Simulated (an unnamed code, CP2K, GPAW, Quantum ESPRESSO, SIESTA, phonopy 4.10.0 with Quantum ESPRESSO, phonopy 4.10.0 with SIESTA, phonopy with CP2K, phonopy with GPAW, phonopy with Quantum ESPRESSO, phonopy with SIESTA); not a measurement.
## GeBr2 (P-3m1): zone-centre modes from displaced atoms

Aim: the zone-centre modes of GeBr2 (P-3m1) from the forces on displaced atoms, in more than one program.

Calculated with Quantum ESPRESSO 7.5; DFT LDA, plane waves, GBRV ultrasoft pseudopotentials (first level).

Most raw output is cut from this account.

## Step 1: The starting structure

The cell holds 3 atoms: 1 Ge and 2 Br. Its edges and angles: a = 4.050 Å, b = 4.050 Å, c = 20.000 Å, α = 90.0°, β = 90.0°, γ = 120.0°. Vacuum lies along c.

## Step 2: A first look

A cheap run with smearing and empty bands tells whether the crystal has a gap, which sets the smearing width and the k meshes later on.

This step: DFT LDA, scalar-relativistic, plane waves, PAW (unnamed code).

Input file input.yaml:

```yaml
crystal:
  lattice:
    - [4.05, 0.0, 0.0]
    - [-2.025, 3.5074, 0.0]
    - [0.0, 0.0, 20.0]
  atoms:
    - { symbol: Ge, position: [0.0, 0.0, 0.5] }
    - { symbol: Br, position: [0.333333, 0.666667, 0.575] }
    - { symbol: Br, position: [0.666667, 0.333333, 0.425] }
kpoints:
  mp_grid: { grid: [6, 6, 1] }
hamiltonian:
  xc: lda
scf:
  occupations: { method: gaussian, width: 0.1 }
output:
  forces: true
  stress: true
  eigenvalues: true
```

Launch:

```
> dft run input.yaml --threads 2 --pin off --max-ram 5120MiB --backend cpu --events-out ev --progress --plain --runs-dir out
```

Run time: 1.3 s. Hardware: 2 threads of Arm Neoverse V1, shared host; peak memory 0.42 GiB.

Worked out from the results:

```
gap on the k-mesh : 1.914 eV
area per atom     : 4.735 Å²
```

A gap of 1.9 eV opens on this mesh, so the crystal is taken as an insulator.

## Step 3: The level's own cell, Quantum ESPRESSO LDA

A level has its own equilibrium cell, which is sought here; levels that aren't relaxed below take the first one's cell. Plane waves with GBRV ultrasoft potentials: the basis doesn't move with the atoms and converges with the cutoff.

This step: DFT LDA, plane waves, GBRV ultrasoft pseudopotentials (Quantum ESPRESSO 7.5).

Input file relax.py:

```python
import os
import numpy as np
from ase.io import read, write
from ase.calculators.espresso import Espresso, EspressoProfile
from ase.constraints import FixSymmetry
from ase.optimize import BFGS
from ase.filters import FrechetCellFilter

def calculator(label):
    return Espresso(profile=EspressoProfile(command='mpirun -n 2 pw.x -nk 2', pseudo_dir=os.path.abspath('pseudo')), directory=label,
                    pseudopotentials={'Ge': 'Ge.upf', 'Br': 'Br.upf'}, kpts=(6, 6, 1),
                    input_data=dict(ecutwfc=45.0, ecutrho=270.0, occupations='smearing', smearing='gaussian', degauss=0.002, conv_thr=1e-10,
                                    mixing_beta=0.7, electron_maxstep=200, tprnfor=True, tstress=True))

atoms = read('POSCAR')
atoms.set_constraint(FixSymmetry(atoms, symprec=1e-3))
atoms.calc = calculator('relax')
opt = BFGS(FrechetCellFilter(atoms, mask=[1, 1, 0, 0, 0, 1]), trajectory='relax.traj')
if not opt.run(fmax=0.002, steps=80):
    raise RuntimeError('relaxation not converged')
print('cell', atoms.cell.cellpar().round(4), 'volume per atom', round(atoms.get_volume() / len(atoms), 4))
```

Input file POSCAR:

```
Ge Br
 1.0000000000000000
     4.0499999999999998    0.0000000000000000    0.0000000000000000
    -2.0249999999999999    3.5074000000000001    0.0000000000000000
     0.0000000000000000    0.0000000000000000   20.0000000000000000
 Ge  Br 
   1   2
Direct
  0.0000000000000000  0.0000000000000000  0.5000000000000000
  0.3333330000000000  0.6666670000000000  0.5750000000000001
  0.6666670000000000  0.3333330000000000  0.4250000000000000
```

Launch:

```
> python relax.py
```

The steps of the relaxation:

```
step  energy less that of the first step (eV)  largest force (eV/Å)  volume (Å³)
   1                                   0.0000                0.1239       284.10
   2                                  -0.0018                0.1271       283.48
   3                                  -0.0283                0.2012       265.51
   4                                  -0.0297                0.1811       265.57
   5                                  -0.0358                0.0026       263.67
   6                                  -0.0360                0.0004       264.40
```

```
cell as run  before  after  change
      a (Å)   4.050  3.907  -3.5 %
      b (Å)   4.050  3.907  -3.5 %
```

The atoms that moved most (Å, along periodic axes as changes of fractional coordinates times the final cell, across vacuum about the mean position):

```
atom     dx     dy      dz  length
 Br2  0.000  0.000   0.102   0.102
 Br3  0.000  0.000  -0.102   0.102
```

The relaxed structure:

```
CELL_PARAMETERS angstrom
3.90710 0.00000 0.00000
-1.95355 3.38364 0.00000
0.00000 0.00000 20.00000
ATOMIC_POSITIONS crystal
Ge 0.00000 0.00000 0.50000
Br 0.33333 0.66667 0.58009
Br 0.66667 0.33333 0.41991
```

Numbers from this step:

| Item | Value |
| --- | --- |
| area per atom | 4.407 Å² |

The free energy falls by 12.0 meV an atom, and the optimiser's largest gradient, the cell's included, ends at 3.6e-4 eV/Å.

## Step 4: Displaced cells, Quantum ESPRESSO LDA (own cell)

At the zone centre all cells move alike, so single atoms of the unit cell are moved, by 0.01 Å along the few directions that symmetry leaves unlike. In this tall cell the chosen directions point almost along c, so the in-plane shifts are only some thousandths of an Å and the in-plane and shear modes carry more noise.

Input file forces.py:

```python
import os
import numpy as np
from ase.io import read, write
from ase.calculators.espresso import Espresso, EspressoProfile
from glob import glob

def calculator(label):
    return Espresso(profile=EspressoProfile(command='mpirun -n 2 pw.x -nk 2', pseudo_dir=os.path.abspath('pseudo')), directory=label,
                    pseudopotentials={'Ge': 'Ge.upf', 'Br': 'Br.upf'}, kpts=(6, 6, 1),
                    input_data=dict(ecutwfc=45.0, ecutrho=270.0, occupations='smearing', smearing='gaussian', degauss=0.002, conv_thr=1e-10,
                                    mixing_beta=0.7, electron_maxstep=200, tprnfor=True, tstress=False))

forces = []
for name in sorted(glob('POSCAR-*')):
    atoms = read(name, format='vasp')
    atoms.calc = calculator(name.replace('POSCAR', 'disp'))
    forces.append(atoms.get_forces())
    print(name, 'energy', round(atoms.get_potential_energy(), 6), 'eV  largest force', round(float(abs(forces[-1]).max()), 5), 'eV/A', flush=True)
np.save('forces.npy', np.array(forces))
```

Input file POSCAR:

```
Ge Br
 1.0000000000000000
     3.9070963783870511    0.0000000000000000    0.0000000000000000
    -1.9535481891935256    3.3836447187173637    0.0000000000000000
     0.0000000000000000    0.0000000000000000   20.0000000000000000
 Ge  Br 
   1   2
Direct
  0.0000000000000000  0.0000000000000000  0.5000000000000000
  0.3333333333333333  0.6666666666666666  0.5800936000000000
  0.6666666666666666  0.3333333333333333  0.4199064000000000
```

Input file displace.py:

```python
import phonopy
from phonopy.interface.calculator import read_crystal_structure, write_supercells_with_displacements

cell, info = read_crystal_structure('POSCAR', interface_mode='vasp')
ph = phonopy.Phonopy(cell, supercell_matrix=[1, 1, 1], primitive_matrix='P')
ph.generate_displacements(distance=0.01)
write_supercells_with_displacements('vasp', ph.supercell, ph.supercells_with_displacements)
ph.save('phonopy_disp.yaml')
print(len(ph.supercells_with_displacements), 'displaced supercells of', len(ph.supercell), 'atoms')
```

Launch:

```
> python displace.py
> python forces.py
```

The largest force components lie between 0.047 and 0.088 eV/Å.

## Step 5: Force constants by phonopy, Quantum ESPRESSO LDA (own cell)

Forces over shifts give the constants, symmetry fills in the rest, and the drift of the forces is removed so that the acoustic modes vanish at Γ.

Input file phonons.py:

```python
import numpy as np
import phonopy

ph = phonopy.load('phonopy_disp.yaml', produce_fc=False, is_nac=False)
f = np.load('forces.npy')
ph.forces = f - f.mean(axis=1, keepdims=True)
ph.produce_force_constants()
ph.symmetrize_force_constants()
ph.run_qpoints([[0, 0, 0]])
print('THz', np.round(ph.qpoints.frequencies[0], 3))
ph.set_irreps([0, 0, 0], degeneracy_tolerance=0.05)
ph.show_irreps()
```

Launch:

```
> python phonons.py
```

Numbers from this step:

```yaml
highest_optical_zone_centre_mode_no_lo_to_term: 220.6 cm⁻¹
lowest_optical_zone_centre_mode: 82.77 cm⁻¹
```

No LO-TO term; unit eigenvectors of the mass-weighted matrix. Modes at Γ, with each element's share of the kinetic energy:

```
mode  frequency (cm⁻¹)  Ge %  Br %
   1               0.0    31    69
   2               0.0    31    69
   3               0.0    31    69
   4              82.8    69    31
   5              82.8    69    31
   6             108.4     0   100
   7             108.4     0   100
   8             132.8     0   100
   9             220.6    69    31
```

Displacements in mode 5 (82.8 cm⁻¹), the largest set to 1:
```
Ge1  0.11  1.00  0.00
Br2 -0.05 -0.45  0.00
Br3 -0.05 -0.45  0.00
```

Displacements in mode 6 (108.4 cm⁻¹), the largest set to 1:
```
Ge1  0.00  0.00  0.00
Br2  1.00  0.01  0.00
Br3 -1.00 -0.01  0.00
```

The lowest optical mode at Γ lies at 83 cm⁻¹.

## Step 6: The level's own cell, SIESTA LDA DZP

A level has its own equilibrium cell, which is sought here; levels that aren't relaxed below take the first one's cell. Strictly confined atomic orbitals (DZP) keep the basis small; forces then carry an error of the basis and a ripple from the real-space grid.

This step: DFT LDA, numerical atomic orbitals (DZP), PseudoDojo norm-conserving pseudopotentials converted to PSML (SIESTA 5.4.2).

Input file relax.py:

```python
import os
import numpy as np
from ase.io import read, write
from ase.units import Rydberg
from ase.calculators.siesta import Siesta
from ase.calculators.siesta.parameters import Species
from ase.constraints import FixSymmetry
from ase.optimize import BFGS
from ase.filters import FrechetCellFilter

def calculator(label):
    return Siesta(label='siesta', directory=label, command='mpirun -n 2 siesta < PREFIX.fdf > PREFIX.out', xc='PW92', basis_set='DZP',
                  energy_shift=0.002 * Rydberg, mesh_cutoff=400 * Rydberg, spin='non-polarized', pseudo_path=os.path.abspath('pseudo'), symlink_pseudos=True,
                  species=[Species(symbol=e, basis_set='DZP', pseudopotential=e + '.psml') for e in ['Ge', 'Br']],
                  fdf_arguments={'kgrid.MonkhorstPack': ['9 0 0 0.0', '0 9 0 0.0', '0 0 1 0.0'], 'SCF.DM.Tolerance': 1e-6, 'MaxSCFIterations': 200, 'SCF.MustConverge': True,
                                 'ElectronicTemperature': '0.01 eV', 'SCF.Mixer.Weight': 0.2, 'SCF.Mixer.History': 8, 'Diag.ParallelOverK': True})

atoms = read('POSCAR')
atoms.set_constraint(FixSymmetry(atoms, symprec=1e-3))
atoms.calc = calculator('relax')
opt = BFGS(FrechetCellFilter(atoms, mask=[1, 1, 0, 0, 0, 1]), trajectory='relax.traj')
if not opt.run(fmax=0.002, steps=80):
    raise RuntimeError('relaxation not converged')
print('cell', atoms.cell.cellpar().round(4), 'volume per atom', round(atoms.get_volume() / len(atoms), 4))
```

POSCAR is that of step 4.

Launch:

```
> python relax.py
```

Step by step:

```
step  energy less that of the first step (eV)  largest force (eV/Å)  volume (Å³)
   1                                   0.0000                0.3387       264.40
   2                                  -0.0060                0.2920       265.24
   3                                  -0.0233                0.0236       270.32
   4                                  -0.0233                0.0082       270.61
   5                                  -0.0233                0.0071       270.60
   6                                  -0.0234                0.0009       270.42
   7                                  -0.0234                0.0039       270.14
   8                                  -0.0234                0.0024       269.88
   9                                  -0.0234                0.0005       269.83
```

```
cell as run  before  after  change
      a (Å)   3.907  3.947  +1.0 %
      b (Å)   3.907  3.947  +1.0 %
```

The atoms that moved most (Å, along periodic axes as changes of fractional coordinates times the final cell, across vacuum about the mean position):

```
atom     dx     dy      dz  length
 Br2  0.000  0.000   0.041   0.041
 Br3  0.000  0.000  -0.041   0.041
```

Final coordinates:

```
CELL_PARAMETERS angstrom
3.94699 0.00000 0.00000
-1.97349 3.41819 0.00000
0.00000 0.00000 20.00000
ATOMIC_POSITIONS crystal
Ge 0.00000 0.00000 0.50000
Br 0.33333 0.66667 0.58213
Br 0.66667 0.33333 0.41787
```

Numbers from this step:

```
area per atom : 4.497 Å²
```

The free energy falls by 7.8 meV an atom, and the optimiser's largest gradient, the cell's included, ends at 6.0e-4 eV/Å.

## Step 7: Forces on displaced atoms, SIESTA LDA DZP (own cell)

In this tall cell the chosen directions point almost along c, so the in-plane shifts are only some thousandths of an Å and the in-plane and shear modes carry more noise.

Input file forces.py:

```python
import os
import numpy as np
from ase.io import read, write
from ase.units import Rydberg
from ase.calculators.siesta import Siesta
from ase.calculators.siesta.parameters import Species
from glob import glob

def calculator(label):
    return Siesta(label='siesta', directory=label, command='mpirun -n 2 siesta < PREFIX.fdf > PREFIX.out', xc='PW92', basis_set='DZP',
                  energy_shift=0.002 * Rydberg, mesh_cutoff=400 * Rydberg, spin='non-polarized', pseudo_path=os.path.abspath('pseudo'), symlink_pseudos=True,
                  species=[Species(symbol=e, basis_set='DZP', pseudopotential=e + '.psml') for e in ['Ge', 'Br']],
                  fdf_arguments={'kgrid.MonkhorstPack': ['9 0 0 0.0', '0 9 0 0.0', '0 0 1 0.0'], 'SCF.DM.Tolerance': 1e-6, 'MaxSCFIterations': 200, 'SCF.MustConverge': True,
                                 'ElectronicTemperature': '0.01 eV', 'SCF.Mixer.Weight': 0.2, 'SCF.Mixer.History': 8, 'Diag.ParallelOverK': True})

forces = []
for name in sorted(glob('POSCAR-*')):
    atoms = read(name, format='vasp')
    atoms.calc = calculator(name.replace('POSCAR', 'disp'))
    forces.append(atoms.get_forces())
    print(name, 'energy', round(atoms.get_potential_energy(), 6), 'eV  largest force', round(float(abs(forces[-1]).max()), 5), 'eV/A', flush=True)
np.save('forces.npy', np.array(forces))
```

Input file POSCAR:

```
Ge Br
 1.0000000000000000
     3.9469889254870152    0.0000000000000000    0.0000000000000000
    -1.9734944877435072    3.4181926634938429    0.0000000000000000
     0.0000000000000000    0.0000000000000000   20.0000000000000000
 Ge  Br 
   1   2
Direct
  0.0000000000000000  0.0000000000000000  0.5000000000000000
  0.3333333333333333  0.6666666666666666  0.5821306000000001
  0.6666666666666666  0.3333333333333333  0.4178694000000001
```

displace.py is that of step 4.

Launch:

```
> python displace.py
> python forces.py
```

The largest force components lie between 0.048 and 0.092 eV/Å.

## Step 8: Force constants by phonopy, SIESTA LDA DZP (own cell)

phonons.py is that of step 5.

Launch:

```
> python phonons.py
```

Worked out from the results:

```
highest optical zone-centre mode (no LO-TO term) : 226.0 cm⁻¹
lowest optical zone-centre mode                  : 95.52 cm⁻¹
```

No LO-TO term; unit eigenvectors of the mass-weighted matrix. The modes at Γ (shares of kinetic energy by element, %):

```
mode  frequency (cm⁻¹)  Ge %  Br %
   1               0.0    31    69
   2               0.0    31    69
   3               0.0    31    69
   4              95.5    69    31
   5              95.5    69    31
   6             108.4     0   100
   7             108.4     0   100
   8             133.0     0   100
   9             226.0    69    31
```

The highest optical mode goes from 221 cm⁻¹ in the first level to 226 cm⁻¹, in a cell 2.1 % larger.

## Step 9: Side by side: Quantum ESPRESSO LDA GBRV ultrasoft 45 (own cell) and SIESTA LDA DZP (own cell)

Modes are matched by rank at each shared wavevector, so modes of unlike symmetry can be paired where their order differs.

Numbers from this step:

- root-mean-square difference: 7.69 cm⁻¹
- largest difference: 12.75 cm⁻¹

Mode numbers are those of the first run; the acoustic modes at Γ are left out. Frequencies side by side, by row:

```
q (reciprocal lattice)  mode  Quantum ESPRESSO LDA GBRV ultrasoft 45 (own cell) (cm⁻¹)  SIESTA LDA DZP (own cell) (cm⁻¹)
                 0 0 0     4                                                     82.77                             95.52
                 0 0 0     5                                                     82.77                             95.52
                 0 0 0     6                                                     108.4                             108.4
                 0 0 0     7                                                     108.4                             108.4
                 0 0 0     8                                                     132.8                               133
                 0 0 0     9                                                     220.6                               226
```

The largest difference on the solved modes is 12.8 cm⁻¹, 5.8 % of the first level's highest frequency, between 83 and 96 cm⁻¹ as paired by rank.

## Step 10: Relaxing the atoms, GPAW LDA dzp

The cell is kept, and the atoms are brought to rest at this level, so that the force constants belong to its own geometry. Atomic orbitals (dzp) on a grid make a smaller and less complete basis than plane waves.

This step: DFT LDA, scalar-relativistic, numerical atomic orbitals (dzp), GPAW PAW setups (GPAW 26.7.0).

Input file relax.py:

```python
import os
import numpy as np
from ase.io import read, write
from gpaw import GPAW, FermiDirac
from ase.constraints import FixSymmetry
from ase.optimize import BFGS

def calculator(label):
    return GPAW(mode='lcao', basis='dzp', h=0.15, xc='LDA', kpts={'size': (9, 9, 1), 'gamma': True},
                occupations=FermiDirac(0.01), convergence={'density': 1e-7}, maxiter=200, txt=label + '.txt')

atoms = read('POSCAR')
atoms.set_constraint(FixSymmetry(atoms, symprec=1e-3))
atoms.calc = calculator('relax')
opt = BFGS(atoms, trajectory='relax.traj')
if not opt.run(fmax=0.002, steps=80):
    raise RuntimeError('relaxation not converged')
print('cell', atoms.cell.cellpar().round(4), 'volume per atom', round(atoms.get_volume() / len(atoms), 4))
```

Input file POSCAR:

```
Ge Br
 1.0000000000000000
     3.9070963783870511    0.0000000000000000    0.0000000000000000
    -1.9535481891935256    3.3836447187173637    0.0000000000000000
     0.0000000000000000    0.0000000000000000   20.0000000000000000
 Ge  Br 
   1   2
Direct
  0.0000000000000000  0.0000000000000000  0.5000000000000000
  0.3333333333333333  0.6666666666666666  0.5800936000000000
  0.6666666666666666  0.3333333333333333  0.4199064000000000
```

Launch:

```
> mpirun -n 2 gpaw python relax.py
```

Relaxation path:

```
step  energy less that of the first step (eV)  largest force (eV/Å)
   1                                   0.0000                0.0821
   2                                  -0.0002                0.0755
   3                                  -0.0012                0.0023
   4                                  -0.0012                0.0001
```

The atoms that moved most (Å):

```
atom     dx     dy      dz  length
 Br2  0.000  0.000   0.014   0.014
 Br3  0.000  0.000  -0.014   0.014
```

The relaxed structure:

```cif
data_structure
_symmetry_space_group_name_H-M 'P 1'
_symmetry_Int_Tables_number 1
_cell_length_a 3.9071
_cell_length_b 3.9071
_cell_length_c 20.0000
_cell_angle_alpha 90.000
_cell_angle_beta 90.000
_cell_angle_gamma 120.000
_cell_volume 264.40
loop_
_atom_site_label
_atom_site_type_symbol
_atom_site_fract_x
_atom_site_fract_y
_atom_site_fract_z
_atom_site_occupancy
Ge1 Ge 0.00000 0.00000 0.50000 1
Br2 Br 0.33333 0.66667 0.58080 1
Br3 Br 0.66667 0.33333 0.41920 1
```

Worked out from the results:

```yaml
area_per_atom: 4.407 Å²
```

The free energy falls by 0.4 meV an atom, and the optimiser's largest gradient ends at 7.2e-5 eV/Å.

## Step 11: Forces on displaced atoms, GPAW LDA dzp

Input file forces.py:

```python
import os
import numpy as np
from ase.io import read, write
from gpaw import GPAW, FermiDirac
from glob import glob
from ase.parallel import parprint, world

def calculator(label):
    return GPAW(mode='lcao', basis='dzp', h=0.15, xc='LDA', kpts={'size': (9, 9, 1), 'gamma': True},
                occupations=FermiDirac(0.01), convergence={'density': 1e-7}, maxiter=200, txt=label + '.txt')

forces = []
for name in sorted(glob('POSCAR-*')):
    atoms = read(name, format='vasp')
    atoms.calc = calculator(name.replace('POSCAR', 'disp'))
    forces.append(atoms.get_forces())
    parprint(name, 'energy', round(atoms.get_potential_energy(), 6), 'eV  largest force', round(float(abs(forces[-1]).max()), 5), 'eV/A', flush=True)
if world.rank == 0:
    np.save('forces.npy', np.array(forces))
```

POSCAR, as its differences from that of step 10:

```diff
@@ -9,3 +9,3 @@
   0.0000000000000000  0.0000000000000000  0.5000000000000000
-  0.3333333333333333  0.6666666666666666  0.5800936000000000
-  0.6666666666666666  0.3333333333333333  0.4199064000000000
+  0.3333333333333333  0.6666666666666666  0.5808022000000000
+  0.6666666666666666  0.3333333333333333  0.4191978000000000
```

displace.py is that of step 7.

Launch:

```
> python displace.py
> mpirun -n 2 gpaw python forces.py
```

The largest force components lie between 0.048 and 0.097 eV/Å.

(Part 1 of 2 ends here.)

[Host names and launcher messages were left out of these logs when they were recorded.]

[Logs are printed without paths, hosts, clocks, repeated set-up lines and the standing remarks that a program may print on its own settings, such as how far it seeks lower states.]

[Hosts, paths, dates, database ids (printed as entryN), source tags and the programs' standing remarks are cut or masked in the printed files.]
